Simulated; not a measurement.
# λ, α²F and ρ(T) of PdPt in the L11 ordering, part 2 of 4

Wanted: the electron–phonon coupling λ, α²F(ω) and the phonon-limited resistivity of PdPt in the L11 ordering, on meshes from cheap to dear.

DFT PBEsol, scalar-relativistic, plane waves, PAW.

So far. Step 2 (Relaxation): The largest force is now zero by symmetry and the largest stress component 0.0051 GPa. The relaxed cell has a = 2.744, c = 13.565 Å (conventional setting).

The structure was built from a prototype and need not be the compound's stable phase.

## (3) Relaxing tightly for phonons

No force is left; the cell is relaxed once more with another smearing and tight thresholds.

Input file input.yaml:

```yaml
crystal:
  lattice:
    - [3.904282616, 1.9638031818, 1.9638031818]
    - [1.9638031818, 3.904282616, 1.9638031818]
    - [1.9638031818, 1.9638031818, 3.904282616]
  atoms:
    - { symbol: Pd, position: [0.0, 0.0, 0.0] }
    - { symbol: Pt, position: [0.5, 0.5, 0.5] }
kpoints:
  mp_grid: { grid: [12, 12, 12] }
hamiltonian:
  xc: pbesol
scf:
  occupations: { method: methfessel_paxton, width: 0.2 }
output:
  forces: true
  stress: true
  eigenvalues: true
relax:
  adjacent_minimum: "off"
  f_tol: 0.001
  max_steps: 60
  cell: { stress_tol: 0.01 }
```

Run with:

```bash
$ dft run input.yaml --threads 4 --pin off --max-ram 8192MiB --backend cpu --events-out ev --progress --plain --runs-dir out
```

Numbers of over 12 decimals in the logs are rounded to 6 here.

Log:

```text
[the first part of the log is left out]
  E_xc         = -428.385189
  E_vxc        = -514.072391  (∫ρ·V_xc dr)
  E_paw        = -13001.099989  (= ΣΔE_a)
  E_vpaw       = -620.548531  (= ΣTr[D̂ρ^β])
  E_aug_tail   = 0.000404  (compensation charges beyond the density's cutoff)
  E_ewald      = -5495.657255
  E_core_change = 0.589505  (= ΣΔE_core)
  E_smearing   = -0.005582  (= −TS)
  E_closure    = 0.000000  (closes the sum)
  Σ components = -19290.558370   (vs F -19290.558370, Δ=0.00e0)
[...]
--- Stress (GPa, compression-positive) ---
        0.000677       0.000452       0.000452
        0.000452       0.000677       0.000452
        0.000452       0.000452       0.000677
  P = ⅓ Tr σ = 0.0007 GPa (0.007 kbar)
--- Band table (eV; the first three rows and the last of 189) ---
[...]
--- Relaxed structure (4 steps of the walk, 4 accepted, 1 SCFs on fresh bases) ---
[...]
cell:  # Å, volume = 29.4828 Å³
    - [3.902932, 1.962131, 1.962131]
    - [1.962131, 3.902932, 1.962131]
    - [1.962131, 1.962131, 3.902932]
  atoms:
    - { symbol: Pd, position: [0, 0, 0] }
    - { symbol: Pt, position: [0.5, 0.5, 0.5] }
```

Elapsed: 6.5 s, on 4 threads of Arm Neoverse V2, shared host; peak memory 0.41 GiB; 22 s of CPU time.

Little changed from the start: no atom moved by 0.005 Å and no cell edge by 0.1 %.

Numbers from this step:

- pressure: 6.77e-4 GPa
- volume per atom: 14.74 Å³

The largest force is now zero by symmetry and the largest stress component 6.8e-4 GPa, small enough for phonons.

## (4) Phonons: q 2×2×2, k 6×6×6

Before any scattering is computed, the phonons show whether the structure is a minimum.

Input file input.yaml:

```yaml
crystal:
  lattice:
    - [3.9029320434, 1.9621310744, 1.9621310744]
    - [1.9621310744, 3.9029320434, 1.9621310744]
    - [1.9621310744, 1.9621310744, 3.9029320434]
  atoms:
    - { symbol: Pd, position: [0.0, 0.0, 0.0] }
    - { symbol: Pt, position: [0.5, 0.5, 0.5] }
kpoints:
  mp_grid: { grid: [6, 6, 6] }
hamiltonian:
  xc: pbesol
scf:
  occupations: { method: methfessel_paxton, width: 0.2 }
output:
  eigenvalues: true
phonons:
  method: dfpt
  qmesh: [2, 2, 2]
  temperatures: { t_max: 1000, t_step: 50 }
  qpath:
    path:
      - [[0.0, 0.0, 0.0], [0.5, 0.5, 0.5], [0.81283925, 0.18716075, 0.5]]
      - [[0.5, -0.18716075, 0.18716075], [0.5, 0.0, 0.0], [0.0, 0.0, 0.0], [0.34358038, -0.34358038, 0.0]]
      - [[0.65641962, 0.0, 0.34358038], [0.5, 0.0, 0.5], [0.0, 0.0, 0.0]]
    npoints: 10
```

Log:

```text
[...]
Crystal: 2 atoms, lattice volume = 29.483 Å³
Basis set: ecut = 420 eV, 555 PW (Γ), exchange–correlation on 72×72×72 points (8 copies of the dense FFT grid, shifted against one another)
Bands: 22, of which v1, the nominal top of the filled ones, is band 18 counted from 1 (17 counted from 0)
Symmetry: 12 space group operations
k-points: 32 of 216
[...]
SCF iter   1: F=—  HF=-19290.648434 eV  |F-HF|=—  |Δ(HF+E_count)|=         —  Δρ=1.67e-2  dr2=1.01e-1  ethr=1.77e-3  ⟨swp⟩=4.9  Hψ=2760  notcnv=0
[...]
SCF iter  10: F=-19290.633835 eV  HF=-19290.633835 eV  |F-HF|=1.09e-11  |Δ(HF+E_count)|=  3.64e-12  S|Δr|=    0.00e0  Δρ=7.32e-8  dr2=7.08e-13  ethr=1.00e-12  ⟨swp⟩=4.2  Hψ=2583  notcnv=0
SCF 1 converged in 10 iterations: F = -19290.633835 eV  dr2 = 7.08e-13
[...]
SCF iter   1: F=—  HF=-19290.633835 eV  |F-HF|=—  |Δ(HF+E_count)|=         —  Δρ=2.60e-7  dr2=1.28e-11  ethr=6.92e-9  ⟨swp⟩=4.1  Hψ=5010  notcnv=0
eigensolver tolerance schedule: the retry pair's looser diagonalisation over-reported the residual by 194710.61 of it (diagonalisation noise at 0.77 of the residual, at the tolerance the schedule requests for it); recorded, not acted on — ethr = c·dr2/N_el stays at c = 1.0e-1
[...]
SCF iter   2: F=-19290.633835 eV  HF=-19290.633835 eV  |F-HF|=1.09e-11  |Δ(HF+E_count)|=   8.67e-8  S|Δr|=    0.00e0  Δρ=1.47e-7  dr2=5.56e-12  ethr=1.00e-12  ⟨swp⟩=2.8  Hψ=2871  notcnv=0
SCF 2 converged in 2 iterations: F = -19290.633835 eV  dr2 = 5.56e-12
phonons: the bands overlap, so this run is a metal and interpolates without the dipole-dipole term. If the crystal is really an insulator or semiconductor, its LO-TO splitting is missing
NSCF: frozen V_eff on 32 k-points
[...]
DFPT response loops at q = (0, 0, 0) (fractional): preconditioner auto → Kerker (q_TF=auto, 2.821 Å⁻¹) (partly filled bands, converged f_vac=0.000); β = 1.00, the filter's whole step (`scf.mixing.beta` (0.50) is not read by the response loops under this deck's `scf.mixing.preconditioner`; to damp them name `kerker` or `kerker_dos`, under which they read `scf.mixing.beta`, and type it under 1.00, their step now; both keys bind the ground state too); Broyden in place of MSR1
[...]
SCF converged after 10 iterations
Stability not checked: this state was not tested for a lower state beside it, because cold or Methfessel-Paxton smearing, or corrected tetrahedra, fill the levels in a way that the test cannot read (fill_not_monotonic; see scf.lower_state_search)
Free energy (F): -19290.633835 eV
[...]
Internal energy: -19290.629508 eV  (E = F + TS)
E sigma→0 (E₀):  -19290.632753 eV
Entropy (-TS):   -0.004327 eV (-2.164 meV/atom)
Fermi energy:    21.721646 eV
[...]
--- Band table (eV; the first three rows and the last of 32) ---
  k-point 0: bands = [... 14 lower, 18.6015, 20.3235, 20.3235, 21.7764, 21.7764, 21.8414, 28.3706, 36.7829]
  k-point 1: bands = [... 14 lower, 19.0547, 19.2792, 19.8993, 20.4825, 21.4885, 25.0345, 28.5806, 37.1423]
  k-point 2: bands = [... 14 lower, 19.4211, 20.1518, 20.9402, 21.1753, 21.3653, 27.0337, 30.6442, 32.0083]
  k-point 31: bands = [... 14 lower, 18.9829, 18.9829, 20.4037, 20.4037, 20.6407, 20.6407, 35.1466, 36.0200]
--- Phonons (Γ-DFPT): 2 representative perturbations + reference (Σ response iterations 7) ---
  ASR residual: 7.050e-5 → 0.000e0 eV/Å²; symmetrization residual: 1.811e-5 eV/Å²
  ASR residual per site (eV/Å²): 3.69e-5 7.05e-5
  Γ frequencies (cm⁻¹): 0.00 0.00 0.00 116.66 116.66 223.11
--- Phonons (arbitrary-q DFPT): 4 irreducible q on the 2×2×2 mesh ---
  q = [0.0000, 0.0000, 0.0000] (star 1, of the zone-centre solve; hermiticity 5.57e-6, symmetrization 6.07e-13): -0.00 0.00 0.00 116.66 116.66 223.11
  q = [0.0000, 0.0000, -0.5000] (star 3, 4 solved perturbations in 360 linear systems a pass and spin channel, the states on 112 of 216 k-point pairs; hermiticity 3.32e-7, symmetrization 5.72e-8): 129.77 135.77 143.59 164.66 192.46 229.61
[...]
q = [-0.5000, -0.5000, -0.5000] (star 1, 2 solved perturbations on 68 of 216 k-point pairs; hermiticity 6.57e-7, symmetrization 2.16e-7): 55.64 55.64 82.30 82.30 129.19 182.32
  sum rule: each row above includes the acoustic sum rule's correction from the zone centre's row sums; it moved no ω² by more than (0.51 cm⁻¹)²
  mesh force constants: q→R imaginary residual 1.29e-17; ASR residual 7.050e-5 → 0.000e0 eV/Å²; symmetrization residual 5.329e-15 eV/Å²
  interpolated dispersion: 73 rows × 6 modes
  density of states and harmonic sums: on the 26×26×26 q-mesh, interpolated from the force constants of a 2×2×2 supercell (no non-analytic term)
  largest difference from the sums on the solved wave vectors: F 6.28e-2 eV, S 9.51e-5 and C_V 3.23e-5 eV/K
  zero-point energy: 0.056794 eV/cell   skipped modes (ω ≤ 0): 3   left out of the sums: 2.84e-5 of the cell's modes: C_V's classical limit lies that fraction below 3 k_B per atom; for a crystal, a wire or a layer, F and S can be off by more, and a phonons.interpolated_qmesh denser along its periods is the remedy for the sampling
```

Run time: 24 s. Hardware: 4 threads; peak memory 0.65 GiB.

Numbers from this step:

* zero point energy: 0.05679 eV/cell
* share of imaginary modes in the plain interpolation between solved wavevectors: 0
* highest frequency, solved or plainly interpolated: 239.4 cm⁻¹
* Debye temperature (second moment): 295 K

Solved on the 2×2×2 mesh alone; all other wavevectors are interpolated. Phonon branches along the path, in cm⁻¹:

```tsv
point	branch 1	branch 2	branch 3	branch 4	branch 5	branch 6
Γ	0	0	0	117	117	223
halfway	30	30	80	104	104	208
T	56	56	82	82	129	182
halfway	107	121	126	140	189	189
H2	131	146	168	190	203	216
jump to H0	131	146	168	190	203	216
halfway	130	139	174	175	189	221
L	130	136	144	165	192	230
halfway	80	91	132	139	180	203
Γ	0	0	0	117	117	223
halfway	81	112	147	155	190	200
S0	131	146	169	193	202	214
jump to S2	131	146	169	193	202	214
halfway	123	139	155	174	208	233
F	119	121	159	159	214	239
halfway	81	83	138	143	176	207
Γ	0	0	0	117	117	223
```

The phonon branches as a text plot (rows in cm⁻¹; labels by their first letter):

```
    234 |                                           *****
    224 |*           **    *****     ****          *     *      *
    214 | *         *  ****     *  **    **   *****  **** *  ***
    204 |  *       * ****         *        ***   * **    ****
    195 |   *      **   *******  *          ***** *        *
    185 |    ******   ** *     ** *            *** *
    175 |        *   *  ****   **          * *****  *       *
    165 |           *  *   ****    *          *   *  *   *
    155 |       *  *  *     *    *        * **     ********* *
    145 |         * *******  ***    *       * *****        ** *
    135 |     **   ************ ***  *   * *      * *       **
    125 |    *   ** *         **   ** * ***  *   * *****     ***
    115 |**     *  *            *  * ****   *  **     ****      *
    105 |  **  * **             **        *   *           *
     95 |   *  ***               ** *      * *             *  *
     85 |  * **                             *               *
     75 |      **                 **     **
     65 |     **                   * *     *                 * *
     55 |    **                     *     *                   *
     45 | * *                       *    *
     35 |                            ** **                     **
     25 |  *                          * *
     15 |**                           * *                       *
      5 |*                             *
         Γ   T        H|H    L         Γ         S|S   F        Γ
```

Lowest modes at the softest wavevector of the mesh. The modes at q = (0.500, 0.500, 0.500) (shares of kinetic energy by element, %):

```tsv
mode	frequency (cm⁻¹)	Pd %	Pt %
1	55.6	0	100
2	55.6	0	100
3	82.3	100	0
4	82.3	100	0
5	129.2	0	100
6	182.3	100	0
```

Displacements in mode 2 (55.6 cm⁻¹), the largest set to 1, in the home cell (x, y, z of the real part, then of the imaginary part):
```
Pd1  0.00  0.00  0.00  0.00  0.00  0.00
Pt2 -0.63 -0.37  1.00 -0.47  0.56 -0.09
```

Displacements in mode 3 (82.3 cm⁻¹), the largest set to 1, in the home cell:
```
Pd1  1.00 -0.50 -0.50
Pt2  0.00  0.00  0.00
```

Among the solved wavevectors the lowest mode, translations apart, is 55.6 cm⁻¹, so these are real on this k mesh.

## (5) Resistivity: q 2×2×2, k 6×6×6, scattering 12×12×12

The cheapest meshes give a first estimate and the cost of a run.

Changes to input.yaml since step 4:

```diff
@@ -26 +26,5 @@
     npoints: 10
+  electrical_resistivity:
+    mesh: [12, 12, 12]
+    temperatures: [20.0, 50.0, 77.0, 100.0, 150.0, 200.0, 300.0, 400.0, 600.0, 800.0]
+  electron_occupations: "off"
```

Log:

```text
[...]
Crystal: 2 atoms, lattice volume = 29.483 Å³
Basis set: ecut = 420 eV, 555 PW (Γ), exchange–correlation on 72×72×72 points (8 copies of the dense FFT grid, shifted against one another)
Bands: 22, of which v1, the nominal top of the filled ones, is band 18 counted from 1 (17 counted from 0)
Symmetry: 12 space group operations
k-points: 32 of 216
[...]
SCF iter   1: F=—  HF=-19290.648434 eV  |F-HF|=—  |Δ(HF+E_count)|=         —  Δρ=1.67e-2  dr2=1.01e-1  ethr=1.77e-3  ⟨swp⟩=4.9  Hψ=2760  notcnv=0
[...]
SCF iter  10: F=-19290.633835 eV  HF=-19290.633835 eV  |F-HF|=1.09e-11  |Δ(HF+E_count)|=  3.64e-12  S|Δr|=    0.00e0  Δρ=7.32e-8  dr2=7.08e-13  ethr=1.00e-12  ⟨swp⟩=4.2  Hψ=2583  notcnv=0
SCF 1 converged in 10 iterations: F = -19290.633835 eV  dr2 = 7.08e-13
[...]
SCF iter   2: F=-19290.633835 eV  HF=-19290.633835 eV  |F-HF|=1.09e-11  |Δ(HF+E_count)|=   8.67e-8  S|Δr|=    0.00e0  Δρ=1.47e-7  dr2=5.56e-12  ethr=1.00e-12  ⟨swp⟩=2.8  Hψ=2871  notcnv=0
SCF 2 converged in 2 iterations: F = -19290.633835 eV  dr2 = 5.56e-12
[...]
SCF iter   1: F=—  HF=-19290.648434 eV  |F-HF|=—  |Δ(HF+E_count)|=         —  Δρ=1.67e-2  dr2=1.01e-1  ethr=1.77e-3  ⟨swp⟩=4.9  Hψ=2760  notcnv=0
[...]
SCF iter  10: F=-19290.633835 eV  HF=-19290.633835 eV  |F-HF|=1.09e-11  |Δ(HF+E_count)|=  3.64e-12  S|Δr|=    0.00e0  Δρ=7.31e-8  dr2=7.06e-13  ethr=1.00e-12  ⟨swp⟩=2.0  Hψ=1409  notcnv=0
SCF 3 converged in 10 iterations: F = -19290.633835 eV  dr2 = 7.06e-13
[...]
SCF converged after 10 iterations
[...]
Free energy (F): -19290.633835 eV
[...]
Internal energy: -19290.629508 eV  (E = F + TS)
E sigma→0 (E₀):  -19290.632753 eV
Entropy (-TS):   -0.004327 eV (-2.164 meV/atom)
Fermi energy:    21.721646 eV
[...]
--- Band table (eV; the first three rows and the last of 32) ---
  k-point 0: bands = [... 14 lower, 18.6015, 20.3235, 20.3235, 21.7764, 21.7764, 21.8414, 28.3706, 36.7829]
  k-point 1: bands = [... 14 lower, 19.0547, 19.2792, 19.8993, 20.4825, 21.4885, 25.0345, 28.5806, 37.1423]
  k-point 2: bands = [... 14 lower, 19.4211, 20.1518, 20.9402, 21.1753, 21.3653, 27.0337, 30.6442, 32.0083]
  k-point 31: bands = [... 14 lower, 18.9829, 18.9829, 20.4037, 20.4037, 20.6407, 20.6407, 35.1466, 36.0200]
[...]
ASR residual: 1.729e-5 → 0.000e0 eV/Å²; symmetrization residual: 7.280e-7 eV/Å²
  ASR residual per site (eV/Å²): 1.73e-5 7.17e-6
  Γ frequencies (cm⁻¹): 0.00 0.00 0.00 116.66 116.66 223.11
--- Phonons (arbitrary-q DFPT): 4 irreducible q on the 2×2×2 mesh ---
[...]
interpolated dispersion: 73 rows × 6 modes
[...]
--- Electrical resistivity: potentials and phonons of a 2×2×2 supercell ---
  scattering by harmonic phonons alone, with no dipole-dipole term; scattering by other electrons, impurities, surfaces and spin disorder is left out, and so is spin–orbit coupling
  the resistivity is that of a variational response, whose dependence on the energy is improved iteratively
  at the Fermi level of each mesh (of a tensor a third of its trace):
           mesh   spin    states/(eV spin)  plasma energy (eV)         λ      λ_tr    ħω_log (meV)
       12×12×12                     1.6887              7.4925    0.3050    0.3507          14.916
          6×6×6                     1.6611              6.5241    0.2791    0.3734          15.486
          3×3×3                     1.2993              7.0117    0.3626    0.4809          17.063
  resistivity on the deck's mesh, µΩ·cm:
     T (K)       trace/3  mesh converged            xx            yy            zz    lowest order   relaxation time
     20.00     8.3289e-3              no     8.3289e-3     8.3289e-3     8.3289e-3       1.9879e-2         9.7645e-3
     50.00     3.2957e-1              no     3.2957e-1     3.2957e-1     3.2957e-1       4.5913e-1         3.2738e-1
     77.00      1.0120e0              no      1.0120e0      1.0120e0      1.0120e0        1.1984e0         9.8497e-1
    100.00      1.6771e0              no      1.6771e0      1.6771e0      1.6771e0        1.8819e0          1.6272e0
    150.00      3.0967e0              no      3.0967e0      3.0967e0      3.0967e0        3.3508e0          3.0042e0
    200.00      4.4424e0              no      4.4424e0      4.4424e0      4.4424e0        4.7725e0          4.3123e0
    300.00      7.0044e0              no      7.0044e0      7.0044e0      7.0044e0        7.5337e0          6.8060e0
    400.00      9.4660e0              no      9.4660e0      9.4660e0      9.4660e0        1.0234e1          9.2051e0
    600.00      1.4134e1              no      1.4134e1      1.4134e1      1.4134e1        1.5497e1          1.3771e1
    800.00      1.8372e1              no      1.8372e1      1.8372e1      1.8372e1        2.0566e1          1.7950e1
  mean free path at 20 K (of a tensor a third of its trace): 12594 nm by what each carries, 5537 by the Fermi surface alone
[...]
Hall coefficient in a weak field at 50 K (a third of the trace): -5.189e-11 m³/C (as a tensor it moves by 30.9 % between the two finest meshes); by each state's relaxation time: -4.628e-11 m³/C; by a constant relaxation time: -9.841e-11 m³/C
[...]
the resistivity times a path that all electrons share, by the Fermi surface of the deck's mesh alone (a third of the trace): 4.564e-16 Ω·m²
  not converged in the mesh (λ; λ_tr; the resistivity at 20 K by 33.20 %; the resistivity at 50 K by 42.58 %; the resistivity at 77 K by 49.58 %; the resistivity at 100 K by 52.80 %; the resistivity at 150 K by 55.07 %; the resistivity at 200 K by 55.82 %; the resistivity at 300 K by 56.53 %; the resistivity at 400 K by 57.20 %; the resistivity at 600 K by 57.98 %; the resistivity at 800 K by 58.86 %): between neighb [...]
  vibrations of 8 cells: unjudged by the run; compare a larger repeat
  the changes of the potential over all sites missed a rigid shift's by 0.00 % (the site terms' by 0.04 %)
  between the force constants' wavevectors the phonons are obtained by Fourier interpolation alone: phonons.electron_occupations is off
```

The job ended after 2.6 min (4 threads; peak memory 1.4 GiB).

This step gave:

```
resistivity at 300 K                 : 7.004 μΩ cm, mean of the axes
coupling constant λ                  : 0.305
density of states at the Fermi level : 1.689 states/eV a spin and cell
log mean phonon energy ħω_log        : 14.92 meV
transport coupling constant λ_tr     : 0.3507, 0.3507, 0.3507 (xx, yy, zz)
Drude plasma energy                  : 7.492, 7.492, 7.492 eV (xx, yy, zz)
resistivity times mean free path     : 4.564, 4.564, 4.564 × 10⁻¹⁶ Ω m² (xx, yy, zz)
second-moment phonon energy ħω₂      : 16.89 meV, from the broadened α²F curve
coupling λ by branch                 : 0.0934, 0.0715, 0.0514, 0.0428, 0.0283, 0.0176 (branches by rank of frequency)
```

Phonon-limited, linearised Boltzmann equation on a 12x12x12 mesh. Resistivity, along x against temperature:

```tsv
temperature (K)	resistivity, along x (μΩ cm)
20	0.00833
50	0.330
77	1.01
100	1.68
150	3.10
200	4.44
300	7.00
400	9.47
600	14.1
800	18.4
```

Some states were left unconverged by the eigensolver. By its own test the run is not converged in the mesh. λ = 0.305 and 7.00 μΩ cm at 300 K. The run's own test puts 57 % between its two finest meshes on the component of the resistivity at 300 K that moves most, so it is not converged. By the run's own test λ moves by 8 % between its two finest scattering meshes.

(Part 2 of 4 ends here.)

[Logs are printed without paths, hosts, clocks, repeated set-up lines and the standing remarks that a program may print on its own settings, such as how far it seeks lower states.]

[Hosts, paths, dates, database ids (printed as entryN), source tags and the programs' standing remarks are cut or masked in the printed files.]
